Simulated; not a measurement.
# IrCl3 monolayer in a perpendicular field

What dipole does a perpendicular field induce in the IrCl3 monolayer, and does the gap follow? A positive field points along +c.

Main program and level: unnamed code; plane-wave DFT, PBE-D3(BJ), built-in PAW.

### 1. Starting point

The cell holds 8 atoms: 6 Cl and 2 Ir. Its edges and angles: a = 6.028 Å, b = 6.028 Å, c = 36.449 Å, α = 90.0°, β = 90.0°, γ = 120.0°. Vacuum lies along c.

### 2. Relaxation

The starting cell is a guess, so the in-plane lattice and the atoms are relaxed first, with the slab cut off from its images along the normal.

The input, input.yaml:

```yaml
crystal:
  lattice:
    - [6.02825, 0.0, 0.0]
    - [-3.014125, 5.2206176404, 0.0]
    - [0.0, 0.0, 36.448882002]
  atoms:
    - { symbol: Cl, position: [0.64, 0.0, 0.4622912714] }
    - { symbol: Cl, position: [0.0, 0.64, 0.4622912714] }
    - { symbol: Cl, position: [0.36, 0.36, 0.4622912714] }
    - { symbol: Ir, position: [0.3333333333, 0.6666666667, 0.5] }
    - { symbol: Ir, position: [0.6666666667, 0.3333333333, 0.5] }
    - { symbol: Cl, position: [0.36, 0.0, 0.5377087286] }
    - { symbol: Cl, position: [0.0, 0.36, 0.5377087286] }
    - { symbol: Cl, position: [0.64, 0.64, 0.5377087286] }
  periodic: [true, true, false]
kpoints:
  mp_grid: { grid: [6, 6, 1] }
hamiltonian:
  xc: pbe
  dispersion: d3bj
scf:
  occupations: { method: fermi_dirac, width: 0.05 }
  convergence: { dr2_threshold: 1.0e-09 }
relax:
  f_tol: 0.004
  max_steps: 90
  cell: {}
output:
  write_potential: true
  write_density: true
  volumetric_format: npy
```

Started as:

```sh
dft run input.yaml --threads 2 --pin off --max-ram 3072MiB --backend cpu --events-out ev --progress --plain --runs-dir out
```

Numbers of over 12 decimals in the logs are rounded to 6 here.

The program printed:

```text
Warning: relax.cell: scf.convergence.dr2_threshold = 1e-9 eV is looser than the 4.92204731531e-10 eV advised for a relaxation that steers and ends on the stress (1e-10 eV for each atom of the cell: 8, times the square of relax.cell.stress_2d_tol = 0.05 N/m over 12.7 Å (the atoms' height at the walk's start and 5 Å past either face), 3.922e-2 GPa, over a crystal's default 0.05). What an SCF threshold leaves in a stress goes as its square root, and in the free energy as the threshold itself, and one threshold admits the most on a small cell: [figures from the program's tests cut] Set scf.convergence.dr2_threshold to 4.92204731531e-10 eV or tighter. [rest of the remark cut]
Engine: dft, x86_64-unknown-linux-gnu
Pseudopotentials: kind: paw
Pseudopotential: Cl, paw, valence charge 7, recommended cutoff 420 eV (normal), Cl.paw
Pseudopotential: Ir, paw, valence charge 17, recommended cutoff 420 eV (normal), Ir.paw
Functional definition: PBE
  parameter kappa = 0.804
  parameter beta = 0.066725
  exchange = pbe_x(kappa = kappa, mu = beta*pi^2/3)
  correlation = pbe_c(beta = beta)
Crystal: 8 atoms, lattice volume = 1147.090 Å³
Basis set: ecut = 420 eV, 22399 PW (Γ), exchange–correlation on 90×90×500 points (8 copies of the dense FFT grid, shifted against one another)
Bands: 46, of which v1, the nominal top of the filled ones, is band 38 counted from 1 (37 counted from 0)
Symmetry: 12 space group operations
Space group: P-31m (ITA 162), of the structure as read, at distance tolerance 1.0e-4 Å
k-points: 7 of 36
Non-local potential: Cl, projectors of the file, l = 0: 2, l = 1: 2, l = 2: 2
Non-local potential: Ir, projectors of the file, l = 0: 3, l = 1: 2, l = 2: 2, l = 3: 1
PAW form: soft (Blöchl's): semilocal exchange-correlation on the pseudo side does not see the compensation charge
PAW one-centre angular grid: Cl, 110 points (default); XC on 64 Gauss nodes
PAW one-centre angular grid: Ir, 590 points (default); XC on 64 Gauss nodes
Initial density: superposition of atomic densities (neutral atoms: chi_scale 0, normalization atom), corrected by the library's trained network
Initial wavefunctions: pseudopotential atomic-orbital guess
Functional: x = pbe(κ = 0.804, μ = 0.219515), c = pbe(β = 0.066725)
SCF iter   1: F=—  HF=-30352.951215 eV  |F-HF|=—  |Δ(HF+E_count)|=         —  Δρ=7.27e-4  dr2=4.96e-3  ethr=1.77e-3  ⟨swp⟩=13.6  Hψ=2011  notcnv=0
preconditioner: auto → Resta (q_TF=auto, 1.736 Å⁻¹)  ε∞=1.8  [insulator: Δε(μ)=1.979 eV  Ē_g=9.756 eV  σ=0.050 eV  W_gap=1.00  n_scr=110 (ndim 8)  ℏωp=8.5 eV  f_vac=0.820  D(μ)=0.00/eV (n_scr^D=0)  ε∞_Penn≈1.8  vacuum switching on, ρ_ref=6.9e-3 e/Å³]
SCF iter   2: F=—  HF=-30352.955767 eV  |F-HF|=—  |Δ(HF+E_count)|=   4.55e-3  Δρ=4.02e-4  dr2=1.51e-3  ethr=6.52e-6  ⟨swp⟩=4.4  Hψ=885  notcnv=0  defer=1
SCF iter   3: F=—  HF=-30352.957753 eV  |F-HF|=—  |Δ(HF+E_count)|=   1.99e-3  Δρ=2.26e-4  dr2=8.88e-4  ethr=1.98e-6  ⟨swp⟩=2.7  Hψ=720  notcnv=0
SCF iter   4: F=—  HF=-30352.958271 eV  |F-HF|=—  |Δ(HF+E_count)|=   5.18e-4  Δρ=3.83e-5  dr2=3.07e-5  ethr=1.17e-6  ⟨swp⟩=3.7  Hψ=591  notcnv=0
SCF iter   5: F=—  HF=-30352.958234 eV  |F-HF|=—  |Δ(HF+E_count)|=   3.67e-5  Δρ=1.49e-5  dr2=2.16e-6  ethr=4.04e-8  ⟨swp⟩=3.0  Hψ=684  notcnv=0
SCF iter   6: F=—  HF=-30352.958168 eV  |F-HF|=—  |Δ(HF+E_count)|=   6.56e-5  Δρ=4.69e-6  dr2=3.21e-7  ethr=2.85e-9  ⟨swp⟩=3.1  Hψ=661  notcnv=0
SCF iter   7: F=—  HF=-30352.958169 eV  |F-HF|=—  |Δ(HF+E_count)|=   4.84e-7  Δρ=1.42e-6  dr2=2.95e-8  ethr=4.23e-10  ⟨swp⟩=2.9  Hψ=580  notcnv=0
SCF iter   8: F=-30352.958169 eV  HF=-30352.958169 eV  |F-HF|=5.30e-9  |Δ(HF+E_count)|=   1.16e-7  Δρ=2.52e-7  dr2=5.02e-10  ethr=1.32e-12  ⟨swp⟩=8.9  Hψ=2813  notcnv=0
SCF 1 converged in 8 iterations: F = -30352.958169 eV  dr2 = 5.02e-10
  greatest PAW one-centre occupation: 1.000 electrons in one spin orbital (limit 2), on the Ir atom at site 4 (counted from 0), in its partial waves of l = 0
relax step   1: F+E_penalty+E_count = -30352.95816889 eV  Δ(F+E_penalty+E_count) = +0.000e0 eV  max|allowed force component| = 3.793e-1 eV/Å  Δτ_max = 0.0000 Å  P = -0.206 N/m  Ω = 1147.090 Å³  fix = [c, alpha, beta]  reactions: c +0.000 N/m  (8 SCF iters, accepted)
Crystal: 8 atoms, lattice volume = 1154.956 Å³
Basis set: ecut = 420 eV, 22519 PW (Γ), exchange–correlation on 90×90×500 points (8 copies of the dense FFT grid, shifted against one another)
Initial density: handed on by an earlier stage of this run
Initial wavefunctions: those handed on with the density
iter 1 solved again at ethr=1.78e-4 eV; its pass at ethr=3.10e-3 eV (dr2=1.35e-1 eV) is discarded
SCF iter   1: F=—  HF=-30353.052891 eV  |F-HF|=—  |Δ(HF+E_count)|=         —  Δρ=5.52e-3  dr2=1.35e-1  ethr=1.78e-4  ⟨swp⟩=2.7  Hψ=1735  notcnv=0
preconditioner: auto → Resta (q_TF=auto, 1.734 Å⁻¹)  ε∞=1.7  [insulator: Δε(μ)=2.067 eV  Ē_g=9.872 eV  σ=0.050 eV  W_gap=1.00  n_scr=110 (ndim 8)  ℏωp=8.5 eV  f_vac=0.827  D(μ)=0.00/eV (n_scr^D=0)  ε∞_Penn≈1.7  vacuum switching on, ρ_ref=7.1e-3 e/Å³]
SCF iter   2: F=—  HF=-30353.021301 eV  |F-HF|=—  |Δ(HF+E_count)|=   3.16e-2  Δρ=2.45e-3  dr2=2.62e-2  ethr=1.78e-4  ⟨swp⟩=3.0  Hψ=564  notcnv=0
SCF iter   3: F=—  HF=-30353.018750 eV  |F-HF|=—  |Δ(HF+E_count)|=   2.55e-3  Δρ=8.29e-4  dr2=1.31e-2  ethr=3.44e-5  ⟨swp⟩=4.0  Hψ=795  notcnv=0
SCF iter   4: F=—  HF=-30353.016399 eV  |F-HF|=—  |Δ(HF+E_count)|=   2.35e-3  Δρ=2.48e-4  dr2=9.82e-4  ethr=1.72e-5  ⟨swp⟩=2.3  Hψ=501  notcnv=0
SCF iter   5: F=—  HF=-30353.016267 eV  |F-HF|=—  |Δ(HF+E_count)|=   1.32e-4  Δρ=6.92e-5  dr2=3.65e-5  ethr=1.29e-6  ⟨swp⟩=3.1  Hψ=580  notcnv=0
SCF iter   6: F=—  HF=-30353.016257 eV  |F-HF|=—  |Δ(HF+E_count)|=   1.05e-5  Δρ=1.43e-5  dr2=1.67e-6  ethr=4.81e-8  ⟨swp⟩=3.0  Hψ=756  notcnv=0
SCF iter   7: F=—  HF=-30353.016194 eV  |F-HF|=—  |Δ(HF+E_count)|=   6.30e-5  Δρ=2.93e-6  dr2=5.84e-8  ethr=2.19e-9  ⟨swp⟩=3.1  Hψ=689  notcnv=0
SCF iter   8: F=—  HF=-30353.016194 eV  |F-HF|=—  |Δ(HF+E_count)|=   5.79e-8  Δρ=6.07e-7  dr2=4.18e-9  ethr=7.68e-11  ⟨swp⟩=2.6  Hψ=643  notcnv=0
SCF iter   9: F=-30353.016194 eV  HF=-30353.016194 eV  |F-HF|=1.31e-10  |Δ(HF+E_count)|=   4.95e-9  Δρ=1.05e-7  dr2=1.22e-10  ethr=1.32e-12  ⟨swp⟩=11.1  Hψ=2494  notcnv=0
SCF 2 converged in 9 iterations: F = -30353.016194 eV  dr2 = 1.22e-10
relax step   2: F+E_penalty+E_count = -30353.01619371 eV  Δ(F+E_penalty+E_count) = -5.802e-2 eV  max|allowed force component| = 2.597e-1 eV/Å  Δτ_max = 0.1472 Å  P = -0.052 N/m  Ω = 1154.956 Å³  energy of the carried Pulay correction = -1.273e-4 eV  fix = [c, alpha, beta]  reactions: c -0.000 N/m  (9 SCF iters, accepted)
[...]
SCF iter   5: F=—  HF=-30353.060675 eV  |F-HF|=—  |Δ(HF+E_count)|=   3.40e-5  Δρ=2.74e-5  dr2=5.47e-6  ethr=2.56e-7  ⟨swp⟩=2.6  Hψ=500  notcnv=0
SCF iter   6: F=—  HF=-30353.060620 eV  |F-HF|=—  |Δ(HF+E_count)|=   5.50e-5  Δρ=5.52e-6  dr2=2.97e-7  ethr=7.19e-9  ⟨swp⟩=3.1  Hψ=650  notcnv=0
SCF iter   7: F=—  HF=-30353.060620 eV  |F-HF|=—  |Δ(HF+E_count)|=   1.21e-7  Δρ=1.69e-6  dr2=1.90e-8  ethr=3.91e-10  ⟨swp⟩=3.1  Hψ=671  notcnv=0
SCF iter   8: F=—  HF=-30353.060620 eV  |F-HF|=—  |Δ(HF+E_count)|=   1.77e-8  Δρ=3.70e-7  dr2=1.69e-9  ethr=2.49e-11  ⟨swp⟩=2.9  Hψ=674  notcnv=0
SCF iter   9: F=-30353.060620 eV  HF=-30353.060620 eV  |F-HF|=8.00e-11  |Δ(HF+E_count)|=  4.44e-10  Δρ=5.27e-8  dr2=2.81e-11  ethr=1.32e-12  ⟨swp⟩=10.4  Hψ=2392  notcnv=0
SCF 3 converged in 9 iterations: F = -30353.060620 eV  dr2 = 2.81e-11
relax step   3: F+E_penalty+E_count = -30353.06061990 eV  Δ(F+E_penalty+E_count) = -4.443e-2 eV  max|allowed force component| = 3.488e-2 eV/Å  Δτ_max = 0.0642 Å  P = +0.093 N/m  Ω = 1160.976 Å³  energy of the carried Pulay correction = -2.242e-4 eV  fix = [c, alpha, beta]  reactions: c +0.000 N/m  (9 SCF iters, accepted)
[...]
relax step   4: F+E_penalty+E_count = -30353.06112155 eV  Δ(F+E_penalty+E_count) = -5.016e-4 eV  max|allowed force component| = 1.858e-3 eV/Å  Δτ_max = 0.0050 Å  P = +0.017 N/m  Ω = 1161.018 Å³  energy of the carried Pulay correction = -2.249e-4 eV  fix = [c, alpha, beta]  reactions: c +0.000 N/m  (7 SCF iters, accepted)
Initial wavefunctions: pseudopotential atomic-orbital guess (no wavefunctions were taken with the density)
iter 1 solved again at ethr=5.73e-7 eV; its pass at ethr=3.10e-3 eV (dr2=4.35e-4 eV) is discarded
SCF iter   1: F=—  HF=-30353.060234 eV  |F-HF|=—  |Δ(HF+E_count)|=         —  Δρ=2.30e-5  dr2=2.10e-7  ethr=5.73e-7  ⟨swp⟩=5.4  Hψ=3220  notcnv=0
eigensolver tolerance schedule: the retry pair's looser diagonalisation over-reported the residual by 2075.03 of it (diagonalisation noise at 0.62 of the residual, at the tolerance the schedule requests for it); recorded, not acted on — ethr = c·dr2/N_el stays at c = 1.0e-1
preconditioner: auto → Resta (q_TF=auto, 1.732 Å⁻¹)  ε∞=1.7  [insulator: Δε(μ)=2.081 eV  Ē_g=9.866 eV  σ=0.050 eV  W_gap=1.00  n_scr=110 (ndim 8)  ℏωp=8.4 eV  f_vac=0.825  D(μ)=0.00/eV (n_scr^D=0)  ε∞_Penn≈1.7  vacuum switching on, ρ_ref=7.1e-3 e/Å³]
SCF iter   2: F=—  HF=-30353.060895 eV  |F-HF|=—  |Δ(HF+E_count)|=   6.61e-4  Δρ=1.15e-5  dr2=4.76e-8  ethr=2.76e-10  ⟨swp⟩=4.4  Hψ=1050  notcnv=0
SCF iter   3: F=—  HF=-30353.061332 eV  |F-HF|=—  |Δ(HF+E_count)|=   4.37e-4  Δρ=7.98e-7  dr2=1.51e-9  ethr=6.26e-11  ⟨swp⟩=3.0  Hψ=703  notcnv=0
iter 4 met the thresholds in force, and the SCF goes on: an eigenvalue changes by 25.21 meV, over its tolerance of 1.05 meV (output.eigenvalues, Limitations)
SCF iter   4: F=-30353.061342 eV  HF=-30353.061341 eV  |F-HF|=8.46e-7  |Δ(HF+E_count)|=   8.88e-6  Δρ=1.89e-7  dr2=3.54e-10  ethr=1.32e-12  ⟨swp⟩=26.7  Hψ=3171  notcnv=0
iter 5 met the thresholds in force, and the SCF goes on: an eigenvalue changes by 12.15 meV, over its tolerance of 1.08 meV (output.eigenvalues, Limitations)
SCF iter   5: F=-30353.061342 eV  HF=-30353.061342 eV  |F-HF|=1.74e-7  |Δ(HF+E_count)|=   6.72e-7  Δρ=1.21e-7  dr2=2.69e-10  ethr=1.00e-12  ⟨swp⟩=11.9  Hψ=2254  notcnv=0
Mixer restart at iter 5: flushing history
SCF iter   6: F=-30353.061342 eV  HF=-30353.061342 eV  |F-HF|=3.11e-9  |Δ(HF+E_count)|=   1.75e-7  Δρ=3.59e-7  dr2=3.36e-9  ethr=1.00e-12  ⟨swp⟩=2.3  Hψ=576  notcnv=0  κ⁻¹=1.0e0(r=1)
SCF iter   7: F=-30353.061342 eV  HF=-30353.061342 eV  |F-HF|=4.37e-11  |Δ(HF+E_count)|=  6.69e-10  Δρ=7.99e-9  dr2=1.44e-12  ethr=1.00e-12  ⟨swp⟩=11.7  Hψ=2406  notcnv=0
SCF 5 converged in 7 iterations: F = -30353.061342 eV  dr2 = 1.44e-12
relax step   5: F+E_penalty+E_count = -30353.06134176 eV  Δ(F+E_penalty+E_count) = -2.202e-4 eV  max|allowed force component| = 1.854e-3 eV/Å  Δτ_max = 0.0000 Å  P = +0.017 N/m  Ω = 1161.018 Å³  fix = [c, alpha, beta]  reactions: c +0.000 N/m  stress off target by 1.69e-2 N/m on what of the cell is left free  SCF on the basis re-selected at this cell (its energy is not comparable with the rows above)  (7 SCF iters)
basis re-selected at this cell: Δ(F+E_penalty+E_count) = -2.202e-4 eV, ΔP = -0.000 N/m vs the last step (what re-selecting the basis moved, of the pressure what is left beyond the Pulay correction that the steps carried, after the strain that the cell walked since its last selection, with what the two solves' SCF thresholds leave and, on support functions, any second-order correction that the steps lacked; it is no m [...]
SCF converged after 7 iterations
an eigenvalue changed by more than its tolerance at an iteration that met the thresholds in force, so the SCF went on 2 times, its first undamped step at iteration 5: the last check found none over its tolerance
Free energy (F): -30353.061342 eV
Harris-Foulkes:  -30353.061342 eV  (|F-HF|=4.37e-11)
Internal energy: -30353.061342 eV  (E = F + TS)
E sigma→0 (E₀):  -30353.061342 eV
Fermi energy:    -5.109795 eV
--- Per-component energies (eV) ---
  E_band       = -1752.739941
  E_kinetic    = 2213.348309
  E_local      = -135062.352332  (includes V_loc(G=0)·N_el)
  E_nonlocal   = 318.185175
  E_hartree    = 66275.363498
  E_xc         = -1174.575303
  E_vxc        = -1326.892581  (∫ρ·V_xc dr)
  E_paw        = -22403.085086  (= ΣΔE_a)
  E_vpaw       = -445.756336  (= ΣTr[D̂ρ^β])
  E_aug_tail   = 0.000674  (compensation charges beyond the density's cutoff)
  E_ewald      = 59481.525835
  E_disp       = -1.472112  (pairwise vdW)
  E_smearing   = -0.000000  (= −TS)
  E_closure    = -0.000000  (closes the sum)
  Σ components = -30353.061342   (vs F -30353.061342, Δ=0.00e0)
--- Forces (eV/Å), atoms counted from 1 ---
  atom   1  Cl     0.00185386    -0.00000000     0.00032388
  atom   2  Cl    -0.00092693     0.00160549     0.00032388
  atom   3  Cl    -0.00092693    -0.00160549     0.00032388
  atom   4  Ir     0.00000000     0.00000000    -0.00000000
  atom   5  Ir     0.00000000    -0.00000000     0.00000000
  atom   6  Cl    -0.00185386     0.00000000    -0.00032388
  atom   7  Cl     0.00092693    -0.00160549    -0.00032388
  atom   8  Cl     0.00092693     0.00160549    -0.00032388
  max |Σ_I F_I| component: 9.76e-19 eV/Å
--- 2D stress c σ (N/m, compression-positive) ---
        0.016880      -0.000000      -0.000000
       -0.000000       0.016880      -0.000000
       -0.000000      -0.000000       0.000000
  P = ½ c Tr σ = 0.0169 N/m
--- Band table (eV; the first three rows and the last of 7) ---
  k-point 0: bands = [... 34 lower, -6.8071, -6.5290, -6.2545, -6.2545, -3.9573, -3.9573, -3.7075, -3.7075, ... 4 higher]
  k-point 1: bands = [... 34 lower, -6.7133, -6.4347, -6.2788, -6.2481, -3.9742, -3.9535, -3.8337, -3.7253, ... 4 higher]
  k-point 2: bands = [... 34 lower, -6.6984, -6.3507, -6.2361, -6.1823, -4.0191, -3.9875, -3.8779, -3.7883, ... 4 higher]
  k-point 6: bands = [... 34 lower, -6.7407, -6.4368, -6.2087, -6.2087, -4.0210, -3.9216, -3.9216, -3.6962, ... 4 higher]
  ° read free of the cell's end (the report's vacuum.weakly_bound_levels)
--- Relaxed structure (4 steps of the walk, 4 accepted, 1 SCFs on fresh bases) ---
  F+E_penalty+E_count = -30353.06134176 eV   max|allowed force component| = 1.854e-3 eV/Å   (the final SCF, on the basis selected at the relaxed cell)
  cell:  # Å, volume = 1161.0179 Å³
    - [6.064738, 0.0, 0]
    - [-3.032369, 5.252217, 0]
    - [0, 0, 36.448882002]
  atoms:
    - { symbol: Cl, position: [0.648808, 0, 0.464357] }
    - { symbol: Cl, position: [1.1102230246251565e-16, 0.648808, 0.464357] }
    - { symbol: Cl, position: [0.351192, 0.351192, 0.464357] }
    - { symbol: Ir, position: [0.333333, 0.666667, 0.500000] }
    - { symbol: Ir, position: [0.666667, 0.333333, 0.500000] }
    - { symbol: Cl, position: [0.351192, 0, 0.535643] }
    - { symbol: Cl, position: [0, 0.351192, 0.535643] }
    - { symbol: Cl, position: [0.648808, 0.648808, 0.535643] }
```

Wall time 44 s (2 threads of Intel Xeon Platinum 8559C (Emerald Rapids), shared host); peak memory 1.5 GiB; 86 s of CPU time.

Relaxation path:

```
step  energy less that of the first step (eV)  largest force component (eV/Å)  volume (Å³)
   1                                   0.0000                          0.3793      1147.09
   2                                  -0.0580                          0.2597      1154.96
   3                                  -0.1025                          0.0349      1160.98
   4                                  -0.1030                          0.0019      1161.02
  5*                                  -0.1032                          0.0019      1161.02
```

Relaxation steps marked * repeat the geometry before them on a plane-wave basis chosen anew for their cell, so energy and pressure can jump there.

The run keeps the 12 symmetry operations that it works with, so distortions that break them were not tested.

```
cell as run  before  after  change
      a (Å)   6.028  6.065  +0.6 %
      b (Å)   6.028  6.065  +0.6 %
```

The atoms that moved most (Å, along periodic axes as changes of fractional coordinates times the final cell, across vacuum about the mean position):

```
atom      dx      dy      dz  length
 Cl2  -0.027   0.046   0.075   0.092
 Cl3  -0.027  -0.046   0.075   0.092
 Cl1   0.053   0.000   0.075   0.092
 Cl8   0.027   0.046  -0.075   0.092
 Cl7   0.027  -0.046  -0.075   0.092
 Cl6  -0.053   0.000  -0.075   0.092
```

This step gave:

```yaml
gap_on_the_k_mesh: 2.081 eV
```

The lattice constant a goes from 6.028 to 6.065 Å.

(Continued in part 2 of 3.)

[Logs are printed without paths, hosts, clocks, repeated set-up lines and the standing remarks that a program may print on its own settings, such as how far it seeks lower states.]

[Hosts, paths, dates, database ids (printed as entryN), source tags and the programs' standing remarks are cut or masked in the printed files.]

[Maps of the electrostatic potential energy from the program leave out the sawtooth potential of an applied field or a dipole correction, so their vacuum need not be flat; planar profiles and work functions include it.]
